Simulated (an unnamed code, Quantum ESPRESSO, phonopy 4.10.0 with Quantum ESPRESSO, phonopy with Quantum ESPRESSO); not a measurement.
# NaBe3 (Pm-3m): what a setting does to phonons from forces

Aim: how the phonons of NaBe3 (Pm-3m) from displaced cells move with one setting.

Program: Quantum ESPRESSO 7.5. Level of theory: DFT LDA, plane waves, GBRV ultrasoft pseudopotentials (first level). Results are calculated unless marked as measured.

This is a report of a sequence of runs, with most program output left out.

The structure was built from a prototype and need not be the compound's stable phase.

## Step 1: The structure

Symmetry: Pm-3m, No. 221, cubic system. The conventional cell has a = 3.883 Å, b = 3.883 Å, c = 3.883 Å, α = 90.00°, β = 90.00°, γ = 90.00°. Nearest to Na lie 12 Be at 2.75 Å. Nearest to Be lie 4 Na at 2.75 Å and 8 Be at 2.75 Å. Farther neighbours are not listed.

Structure file:

```cif
data_structure
_symmetry_space_group_name_H-M 'P 1'
_symmetry_Int_Tables_number 1
_cell_length_a 3.8833
_cell_length_b 3.8833
_cell_length_c 3.8833
_cell_angle_alpha 90.000
_cell_angle_beta 90.000
_cell_angle_gamma 90.000
_cell_volume 58.56
loop_
_atom_site_label
_atom_site_type_symbol
_atom_site_fract_x
_atom_site_fract_y
_atom_site_fract_z
_atom_site_occupancy
Na1 Na 0.00000 0.00000 0.00000 1
Be2 Be 0.00000 0.50000 0.50000 1
Be3 Be 0.50000 0.00000 0.50000 1
Be4 Be 0.50000 0.50000 0.00000 1
```

## Step 2: A first look

A cheap run with smearing and empty bands tells whether the crystal has a gap, which sets the smearing width and the k meshes later on.

This step: DFT LDA, scalar-relativistic, plane waves, PAW; PAW set soft_1 (unnamed code).

Input file input.yaml:

```yaml
crystal:
  lattice:
    - [3.88329475, 0.0, 0.0]
    - [0.0, 3.88329475, 0.0]
    - [0.0, 0.0, 3.88329475]
  atoms:
    - { symbol: Na, position: [0.0, 0.0, 0.0] }
    - { symbol: Be, position: [0.0, 0.5, 0.5] }
    - { symbol: Be, position: [0.5, 0.0, 0.5] }
    - { symbol: Be, position: [0.5, 0.5, 0.0] }
kpoints:
  mp_grid: { grid: [6, 6, 6] }
hamiltonian:
  xc: lda
  pseudopotentials: { kind: paw, paw: { folder: soft_1 }, xc_functional: pbe }
scf:
  occupations: { method: gaussian, width: 0.1 }
output:
  forces: true
  stress: true
  eigenvalues: true
```

Started as:

```
$ dft run input.yaml --threads 2 --pin off --max-ram 5120MiB --backend cpu --events-out ev --progress --plain --runs-dir out
```

Wall time 0.57 s (2 threads of Arm Neoverse V1, shared host); peak memory 0.27 GiB; 1 s of CPU time.

Worked out from the results:

```
pressure          : -9.129 GPa
volume per atom   : 14.64 Å³
gap on the k-mesh : 0 eV
```

No gap opens on this mesh, so smearing is kept; the start stands at -9.1 GPa.

## Step 3: The level's own cell, Quantum ESPRESSO LDA

A level has its own equilibrium cell, which is sought here. Plane waves with GBRV ultrasoft potentials: the basis doesn't move with the atoms and converges with the cutoff.

This step: DFT LDA, plane waves, GBRV ultrasoft pseudopotentials (Quantum ESPRESSO 7.5).

Input file relax.py:

```python
import os
import numpy as np
from ase.io import read, write
from ase.calculators.espresso import Espresso, EspressoProfile
from ase.constraints import FixSymmetry
from ase.optimize import BFGS
from ase.filters import FrechetCellFilter

def calculator(label):
    return Espresso(profile=EspressoProfile(command='mpirun -n 2 pw.x -nk 2', pseudo_dir=os.path.abspath('pseudo')), directory=label,
                    pseudopotentials={'Na': 'Na.upf', 'Be': 'Be.upf'}, kpts=(12, 12, 12),
                    input_data=dict(ecutwfc=61.0, ecutrho=366.0, occupations='smearing', smearing='fd', degauss=0.00735, conv_thr=1e-10,
                                    mixing_beta=0.7, electron_maxstep=200, tprnfor=True, tstress=True))

atoms = read('POSCAR')
atoms.set_constraint(FixSymmetry(atoms, symprec=1e-3))
atoms.calc = calculator('relax')
opt = BFGS(FrechetCellFilter(atoms), trajectory='relax.traj')
if not opt.run(fmax=0.002, steps=80):
    raise RuntimeError('relaxation not converged')
print('cell', atoms.cell.cellpar().round(4), 'volume per atom', round(atoms.get_volume() / len(atoms), 4))
```

Input file POSCAR:

```
Na Be
 1.0000000000000000
     3.8832947500000001    0.0000000000000000    0.0000000000000000
     0.0000000000000000    3.8832947500000001    0.0000000000000000
     0.0000000000000000    0.0000000000000000    3.8832947500000001
 Na  Be 
   1   3
Direct
  0.0000000000000000  0.0000000000000000  0.0000000000000000
  0.0000000000000000  0.4999999999999999  0.4999999999999999
  0.4999999999999999  0.0000000000000000  0.4999999999999999
  0.4999999999999999  0.4999999999999999  0.0000000000000000
```

Started as:

```
$ python relax.py
```

The steps of the relaxation:

```csv
step,energy less that of the first step (eV),volume (Å³)
1,0.0000,58.56
2,-0.0288,58.04
3,-0.3397,49.96
4,-0.3582,47.31
5,-0.3590,47.75
```

```csv
"conventional cell, symmetrised",before,after,change
a (Å),3.883,3.628,-6.6 %
b (Å),3.883,3.628,-6.6 %
c (Å),3.883,3.628,-6.6 %
volume (Å³/atom),14.64,11.94,-18.5 %
```

The relaxed structure:

```
CELL_PARAMETERS angstrom
3.62798 0.00000 0.00000
0.00000 3.62798 0.00000
0.00000 0.00000 3.62798
ATOMIC_POSITIONS crystal
Na 0.00000 0.00000 0.00000
Be 0.00000 0.50000 0.50000
Be 0.50000 0.00000 0.50000
Be 0.50000 0.50000 0.00000
```

Worked out from the results:

- volume per atom: 11.94 Å³

The cutoff is raised for this step, since the stress converges more slowly than the forces and a low one would shrink the cell.

## Step 4: Displaced cells, shift 0.02 Å

At the zone centre all cells move alike, so single atoms of the unit cell are moved, by 0.02 Å along the few directions that symmetry leaves unlike.

Input file forces.py:

```python
import os
import numpy as np
from ase.io import read, write
from ase.calculators.espresso import Espresso, EspressoProfile
from glob import glob

def calculator(label):
    return Espresso(profile=EspressoProfile(command='mpirun -n 2 pw.x -nk 2', pseudo_dir=os.path.abspath('pseudo')), directory=label,
                    pseudopotentials={'Na': 'Na.upf', 'Be': 'Be.upf'}, kpts=(12, 12, 12),
                    input_data=dict(ecutwfc=45.0, ecutrho=270.0, occupations='smearing', smearing='fd', degauss=0.00735, conv_thr=1e-10,
                                    mixing_beta=0.7, electron_maxstep=200, tprnfor=True, tstress=False))

forces = []
for name in sorted(glob('POSCAR-*')):
    atoms = read(name, format='vasp')
    atoms.calc = calculator(name.replace('POSCAR', 'disp'))
    forces.append(atoms.get_forces())
    print(name, 'energy', round(atoms.get_potential_energy(), 6), 'eV  largest force', round(float(abs(forces[-1]).max()), 5), 'eV/A', flush=True)
np.save('forces.npy', np.array(forces))
```

Input file POSCAR:

```
Na Be
 1.0000000000000000
     3.6279781999999989    0.0000000000000000    0.0000000000000000
     0.0000000000000000    3.6279781999999989    0.0000000000000000
     0.0000000000000000    0.0000000000000000    3.6279781999999989
 Na  Be 
   1   3
Direct
  0.0000000000000000  0.0000000000000000  0.0000000000000000
  0.0000000000000000  0.5000000000000000  0.5000000000000000
  0.5000000000000000  0.0000000000000000  0.5000000000000000
  0.5000000000000000  0.5000000000000000  0.0000000000000000
```

Input file displace.py:

```python
import phonopy
from phonopy.interface.calculator import read_crystal_structure, write_supercells_with_displacements

cell, info = read_crystal_structure('POSCAR', interface_mode='vasp')
ph = phonopy.Phonopy(cell, supercell_matrix=[1, 1, 1], primitive_matrix='P')
ph.generate_displacements(distance=0.02)
write_supercells_with_displacements('vasp', ph.supercell, ph.supercells_with_displacements)
ph.save('phonopy_disp.yaml')
print(len(ph.supercells_with_displacements), 'displaced supercells of', len(ph.supercell), 'atoms')
```

Started as:

```
$ python displace.py
$ python forces.py
```

The largest force components lie between 0.067 and 0.14 eV/Å. The forces are taken at 45 Ry, well under the cutoff of the relaxation, so they carry a larger basis error.

## Step 5: Force constants by phonopy, shift 0.02 Å

Forces over shifts give the constants, symmetry fills in the rest, and the drift of the forces is removed so that the acoustic modes vanish at Γ.

Input file phonons.py:

```python
import numpy as np
import phonopy

ph = phonopy.load('phonopy_disp.yaml', produce_fc=False, is_nac=False)
f = np.load('forces.npy')
ph.forces = f - f.mean(axis=1, keepdims=True)
ph.produce_force_constants()
ph.symmetrize_force_constants()
ph.run_qpoints([[0, 0, 0]])
print('THz', np.round(ph.qpoints.frequencies[0], 3))
ph.set_irreps([0, 0, 0], degeneracy_tolerance=0.05)
ph.show_irreps()
```

Started as:

```
$ python phonons.py
```

Numbers from this step:

```yaml
highest_optical_zone_centre_mode_no_lo_to_term: 435.8 cm⁻¹
lowest_optical_zone_centre_mode: -128.2 cm⁻¹
```

No LO-TO term; unit eigenvectors of the mass-weighted matrix. The modes at Γ (shares of kinetic energy by element, %) (negative means imaginary):

```csv
mode,frequency (cm⁻¹),symmetry,Na %,Be %
1,-128.2,T1u,10,90
2,-128.2,T1u,10,90
3,-128.2,T1u,10,90
4,0.0,T1u,46,54
5,0.0,T1u,46,54
6,0.0,T1u,46,54
7,427.8,T2u,0,100
8,427.8,T2u,0,100
9,427.8,T2u,0,100
10,435.8,T1u,44,56
11,435.8,T1u,44,56
12,435.8,T1u,44,56
```

Displacements in mode 3 (-128.2 cm⁻¹), the largest set to 1:
```
Na1  0.00 -0.06 -0.21
Be2  0.00 -0.07 -0.23
Be3  0.00  0.30 -0.23
Be4  0.00 -0.07  1.00
```

Displacements in mode 10 (435.8 cm⁻¹), the largest set to 1:
```
Na1  0.00  0.07  0.79
Be2  0.00 -0.09 -1.00
Be3  0.00  0.00 -1.00
Be4  0.00 -0.09 -0.02
```

The lowest optical mode at Γ is imaginary, 128i cm⁻¹.

## Step 6: Forces on displaced atoms, shift 0.001 Å

A small shift can drown in the noise of the forces and a large one picks up anharmonic terms, so the shift is scanned.

forces.py is that of step 4.

POSCAR is that of step 4.

displace.py, as its differences from that of step 4:

```diff
@@ -5,3 +5,3 @@
 ph = phonopy.Phonopy(cell, supercell_matrix=[1, 1, 1], primitive_matrix='P')
-ph.generate_displacements(distance=0.02)
+ph.generate_displacements(distance=0.001)
 write_supercells_with_displacements('vasp', ph.supercell, ph.supercells_with_displacements)
```

Started as:

```
$ python displace.py
$ python forces.py
```

The largest force components lie between 0.0033 and 0.0070 eV/Å; forces this small want a tight SCF.

## Step 7: From forces to phonons, shift 0.001 Å

phonons.py is that of step 5.

Started as:

```
$ python phonons.py
```

The highest optical mode goes from 435.8 cm⁻¹ in the first run to 436.1 cm⁻¹ in the same cell.

## Step 8: The two compared: Quantum ESPRESSO LDA GBRV ultrasoft 45 (own cell), shift 0.02 A and Quantum ESPRESSO LDA GBRV ultrasoft 45, shift 0.001 A

Both runs label their modes, so like is set beside like.

Numbers from this step:

```yaml
root_mean_square_difference: 2.68 cm⁻¹
largest_difference: 4.19 cm⁻¹
```

Optical modes, paired by symmetry label. Frequencies side by side, by row:

```csv
q (reciprocal lattice),mode,"Quantum ESPRESSO LDA GBRV ultrasoft 45 (own cell), shift 0.02 A (cm⁻¹)","Quantum ESPRESSO LDA GBRV ultrasoft 45, shift 0.001 A (cm⁻¹)"
0 0 0,1,-128.2,-132.4
0 0 0,2,-128.2,-132.4
0 0 0,3,-128.2,-132.4
0 0 0,7,427.8,425.9
0 0 0,8,427.8,425.9
0 0 0,9,427.8,425.9
0 0 0,10,435.8,436.1
0 0 0,11,435.8,436.1
0 0 0,12,435.8,436.1
```

The largest difference on the solved modes is 4.2 cm⁻¹, 0.96 % of the first level's highest frequency, on a mode that goes from 128i to 132i cm⁻¹.

## Step 9: Displaced cells, shift 0.005 Å

forces.py is that of step 6.

POSCAR is that of step 6.

displace.py, as its differences from that of step 6:

```diff
@@ -5,3 +5,3 @@
 ph = phonopy.Phonopy(cell, supercell_matrix=[1, 1, 1], primitive_matrix='P')
-ph.generate_displacements(distance=0.001)
+ph.generate_displacements(distance=0.005)
 write_supercells_with_displacements('vasp', ph.supercell, ph.supercells_with_displacements)
```

Started as:

```
$ python displace.py
$ python forces.py
```

The largest force components lie between 0.017 and 0.035 eV/Å.

## Step 10: From forces to phonons, shift 0.005 Å

phonons.py is that of step 7.

Started as:

```
$ python phonons.py
```

The highest optical mode goes from 435.8 cm⁻¹ in the first run to 435.8 cm⁻¹ in the same cell.

## Step 11: The two compared: Quantum ESPRESSO LDA GBRV ultrasoft 45 (own cell), shift 0.02 A and Quantum ESPRESSO LDA GBRV ultrasoft 45, shift 0.005 A

Modes are paired by rank here, not by symmetry.

Numbers from this step:

```yaml
root_mean_square_difference: 0.4 cm⁻¹
largest_difference: 0.66 cm⁻¹
```

Mode numbers are those of the first run; the acoustic modes at Γ are left out. Frequencies side by side, by row:

```csv
q (reciprocal lattice),mode,"Quantum ESPRESSO LDA GBRV ultrasoft 45 (own cell), shift 0.02 A (cm⁻¹)","Quantum ESPRESSO LDA GBRV ultrasoft 45, shift 0.005 A (cm⁻¹)"
0 0 0,1,-128.2,-128.9
0 0 0,2,-128.2,-128.9
0 0 0,3,-128.2,-128.9
0 0 0,7,427.8,427.6
0 0 0,8,427.8,427.6
0 0 0,9,427.8,427.6
0 0 0,10,435.8,435.8
0 0 0,11,435.8,435.8
0 0 0,12,435.8,435.8
```

The largest difference on the solved modes is 0.66 cm⁻¹, 0.15 % of the first level's highest frequency.

## Step 12: Forces on displaced atoms, shift 0.05 Å

forces.py is that of step 9.

POSCAR is that of step 9.

displace.py, as its differences from that of step 9:

```diff
@@ -5,3 +5,3 @@
 ph = phonopy.Phonopy(cell, supercell_matrix=[1, 1, 1], primitive_matrix='P')
-ph.generate_displacements(distance=0.005)
+ph.generate_displacements(distance=0.05)
 write_supercells_with_displacements('vasp', ph.supercell, ph.supercells_with_displacements)
```

Started as:

```
$ python displace.py
$ python forces.py
```

The largest force components lie between 0.17 and 0.35 eV/Å.

## Step 13: From forces to phonons, shift 0.05 Å

phonons.py is that of step 10.

Started as:

```
$ python phonons.py
```

The highest optical mode goes from 435.8 cm⁻¹ in the first run to 435.9 cm⁻¹ in the same cell.

## Step 14: Side by side: Quantum ESPRESSO LDA GBRV ultrasoft 45 (own cell), shift 0.02 A and Quantum ESPRESSO LDA GBRV ultrasoft 45, shift 0.05 A

Numbers from this step:

- root-mean-square difference: 1.59 cm⁻¹
- largest difference: 2.67 cm⁻¹

Mode numbers are those of the first run; the acoustic modes at Γ are left out. Frequencies side by side, by row:

```csv
q (reciprocal lattice),mode,"Quantum ESPRESSO LDA GBRV ultrasoft 45 (own cell), shift 0.02 A (cm⁻¹)","Quantum ESPRESSO LDA GBRV ultrasoft 45, shift 0.05 A (cm⁻¹)"
0 0 0,1,-128.2,-125.6
0 0 0,2,-128.2,-125.6
0 0 0,3,-128.2,-125.6
0 0 0,7,427.8,428.5
0 0 0,8,427.8,428.5
0 0 0,9,427.8,428.5
0 0 0,10,435.8,435.9
0 0 0,11,435.8,435.9
0 0 0,12,435.8,435.9
```

The largest difference on the solved modes is 2.7 cm⁻¹, 0.61 % of the first level's highest frequency.

## Step 15: Displaced cells, shift 0.1 Å

forces.py is that of step 12.

POSCAR is that of step 12.

displace.py, as its differences from that of step 12:

```diff
@@ -5,3 +5,3 @@
 ph = phonopy.Phonopy(cell, supercell_matrix=[1, 1, 1], primitive_matrix='P')
-ph.generate_displacements(distance=0.05)
+ph.generate_displacements(distance=0.1)
 write_supercells_with_displacements('vasp', ph.supercell, ph.supercells_with_displacements)
```

Started as:

```
$ python displace.py
$ python forces.py
```

The largest force components lie between 0.34 and 0.70 eV/Å.

## Step 16: Force constants by phonopy, shift 0.1 Å

phonons.py is that of step 13.

Started as:

```
$ python phonons.py
```

The highest optical mode goes from 435.8 cm⁻¹ in the first run to 436.2 cm⁻¹ in the same cell.

## Step 17: Side by side: Quantum ESPRESSO LDA GBRV ultrasoft 45 (own cell), shift 0.02 A and Quantum ESPRESSO LDA GBRV ultrasoft 45, shift 0.1 A

Numbers from this step:

| Property | Result |
| --- | --- |
| root-mean-square difference | 4.73 cm⁻¹ |
| largest difference | 8.06 cm⁻¹ |

Optical modes, paired by symmetry label. Frequencies side by side, by row:

```csv
q (reciprocal lattice),mode,"Quantum ESPRESSO LDA GBRV ultrasoft 45 (own cell), shift 0.02 A (cm⁻¹)","Quantum ESPRESSO LDA GBRV ultrasoft 45, shift 0.1 A (cm⁻¹)"
0 0 0,1,-128.2,-120.2
0 0 0,2,-128.2,-120.2
0 0 0,3,-128.2,-120.2
0 0 0,7,427.8,429.2
0 0 0,8,427.8,429.2
0 0 0,9,427.8,429.2
0 0 0,10,435.8,436.2
0 0 0,11,435.8,436.2
0 0 0,12,435.8,436.2
```

The largest difference on the solved modes is 8.1 cm⁻¹, 1.8 % of the first level's highest frequency, on a mode that goes from 128i to 120i cm⁻¹.

## Step 18: Displaced cells, shift 0.2 Å

forces.py is that of step 15.

POSCAR is that of step 15.

displace.py, as its differences from that of step 15:

```diff
@@ -5,3 +5,3 @@
 ph = phonopy.Phonopy(cell, supercell_matrix=[1, 1, 1], primitive_matrix='P')
-ph.generate_displacements(distance=0.1)
+ph.generate_displacements(distance=0.2)
 write_supercells_with_displacements('vasp', ph.supercell, ph.supercells_with_displacements)
```

Started as:

```
$ python displace.py
$ python forces.py
```

The largest force components lie between 0.69 and 1.4 eV/Å.

## Step 19: Force constants by phonopy, shift 0.2 Å

phonons.py is that of step 16.

Started as:

```
$ python phonons.py
```

The highest optical mode goes from 435.8 cm⁻¹ in the first run to 437.1 cm⁻¹ in the same cell.

## Step 20: The two compared: Quantum ESPRESSO LDA GBRV ultrasoft 45 (own cell), shift 0.02 A and Quantum ESPRESSO LDA GBRV ultrasoft 45, shift 0.2 A

Numbers from this step:

| Quantity | Value |
| --- | --- |
| root-mean-square difference | 18.46 cm⁻¹ |
| largest difference | 31.68 cm⁻¹ |

Optical modes, paired by symmetry label. Frequencies side by side, by row:

```csv
q (reciprocal lattice),mode,"Quantum ESPRESSO LDA GBRV ultrasoft 45 (own cell), shift 0.02 A (cm⁻¹)","Quantum ESPRESSO LDA GBRV ultrasoft 45, shift 0.2 A (cm⁻¹)"
0 0 0,1,-128.2,-96.57
0 0 0,2,-128.2,-96.57
0 0 0,3,-128.2,-96.57
0 0 0,7,427.8,431.9
0 0 0,8,427.8,431.9
0 0 0,9,427.8,431.9
0 0 0,10,435.8,437.1
0 0 0,11,435.8,437.1
0 0 0,12,435.8,437.1
```

The largest difference on the solved modes is 31.7 cm⁻¹, 7.3 % of the first level's highest frequency, on a mode that goes from 128i to 97i cm⁻¹.

## Step 21: All levels side by side

Results are set side by side.

Optical modes at the zone centre, no LO-TO term. Levels:

```csv
level,volume (Å³/atom),highest (cm⁻¹),median (cm⁻¹),lowest optical (cm⁻¹),imaginary modes
"Quantum ESPRESSO LDA GBRV ultrasoft 45 (own cell), shift 0.02 A",11.94,435.8,427.8,-128.2,3
"Quantum ESPRESSO LDA GBRV ultrasoft 45, shift 0.001 A",11.94,436.1,425.9,-132.4,3
"Quantum ESPRESSO LDA GBRV ultrasoft 45, shift 0.005 A",11.94,435.8,427.6,-128.9,3
"Quantum ESPRESSO LDA GBRV ultrasoft 45, shift 0.05 A",11.94,435.9,428.5,-125.6,3
"Quantum ESPRESSO LDA GBRV ultrasoft 45, shift 0.1 A",11.94,436.2,429.2,-120.2,3
"Quantum ESPRESSO LDA GBRV ultrasoft 45, shift 0.2 A",11.94,437.1,431.9,-96.6,3
```

The highest mode spans 435.8 to 437.1 cm⁻¹ over the rows.

## Step 22: Summary of results

```json
{
 "space group after relaxation": "Pm-3m",
 "highest and lowest optical mode, Quantum ESPRESSO LDA GBRV ultrasoft 45 (own cell), shift 0.02 A": "436 and -128 cm⁻¹",
 "highest and lowest optical mode, Quantum ESPRESSO LDA GBRV ultrasoft 45, shift 0.001 A": "436 and -132 cm⁻¹",
 "highest and lowest optical mode, Quantum ESPRESSO LDA GBRV ultrasoft 45, shift 0.005 A": "436 and -129 cm⁻¹",
 "highest and lowest optical mode, Quantum ESPRESSO LDA GBRV ultrasoft 45, shift 0.05 A": "436 and -126 cm⁻¹",
 "highest and lowest optical mode, Quantum ESPRESSO LDA GBRV ultrasoft 45, shift 0.1 A": "436 and -120 cm⁻¹",
 "highest and lowest optical mode, Quantum ESPRESSO LDA GBRV ultrasoft 45, shift 0.2 A": "437 and -97 cm⁻¹",
 "highest optical zone-centre mode (no LO-TO term) (first level)": "435.8 cm⁻¹"
}
```

Of the settings tried, shift 0.005 Å and shift 0.05 Å hold all modes within 4 cm⁻¹ of the first run, whose highest mode lies at 436 cm⁻¹. With Quantum ESPRESSO LDA the optical modes of NaBe3 at the zone centre run from 128i to 436 cm⁻¹, so the structure is a saddle point at this level. The rows at large shifts hold anharmonic terms. Every level has imaginary modes at the zone centre, so this structure is a saddle point. Against the first run, shift 0.005 Å comes nearest (0.7 cm⁻¹ at most) and shift 0.2 Å is farthest (31.7 cm⁻¹). The first run is the reference of this series, not a converged limit; all members share its relaxed cell. Only the limit of small shifts gives harmonic frequencies; anharmonic terms grow as the square of the shift, soonest in soft modes. Linewidths and thermal expansion are left out. In a metal the frequencies hang on the k mesh and the smearing, most of all near Kohn anomalies. The runs are without spin polarisation, although the cell has an odd electron count or an open d or f shell, so a magnetic state was not tested. The unnamed code's run uses PAW files made for PBE under another functional. The structure is a hypothetical one, built on a prototype.

[Host names and launcher messages were left out of these logs when they were recorded.]

[Logs are printed without paths, hosts, clocks, repeated set-up lines and the standing remarks that a program may print on its own settings, such as how far it seeks lower states.]

[Hosts, paths, dates, database ids (printed as entryN), source tags and the programs' standing remarks are cut or masked in the printed files.]
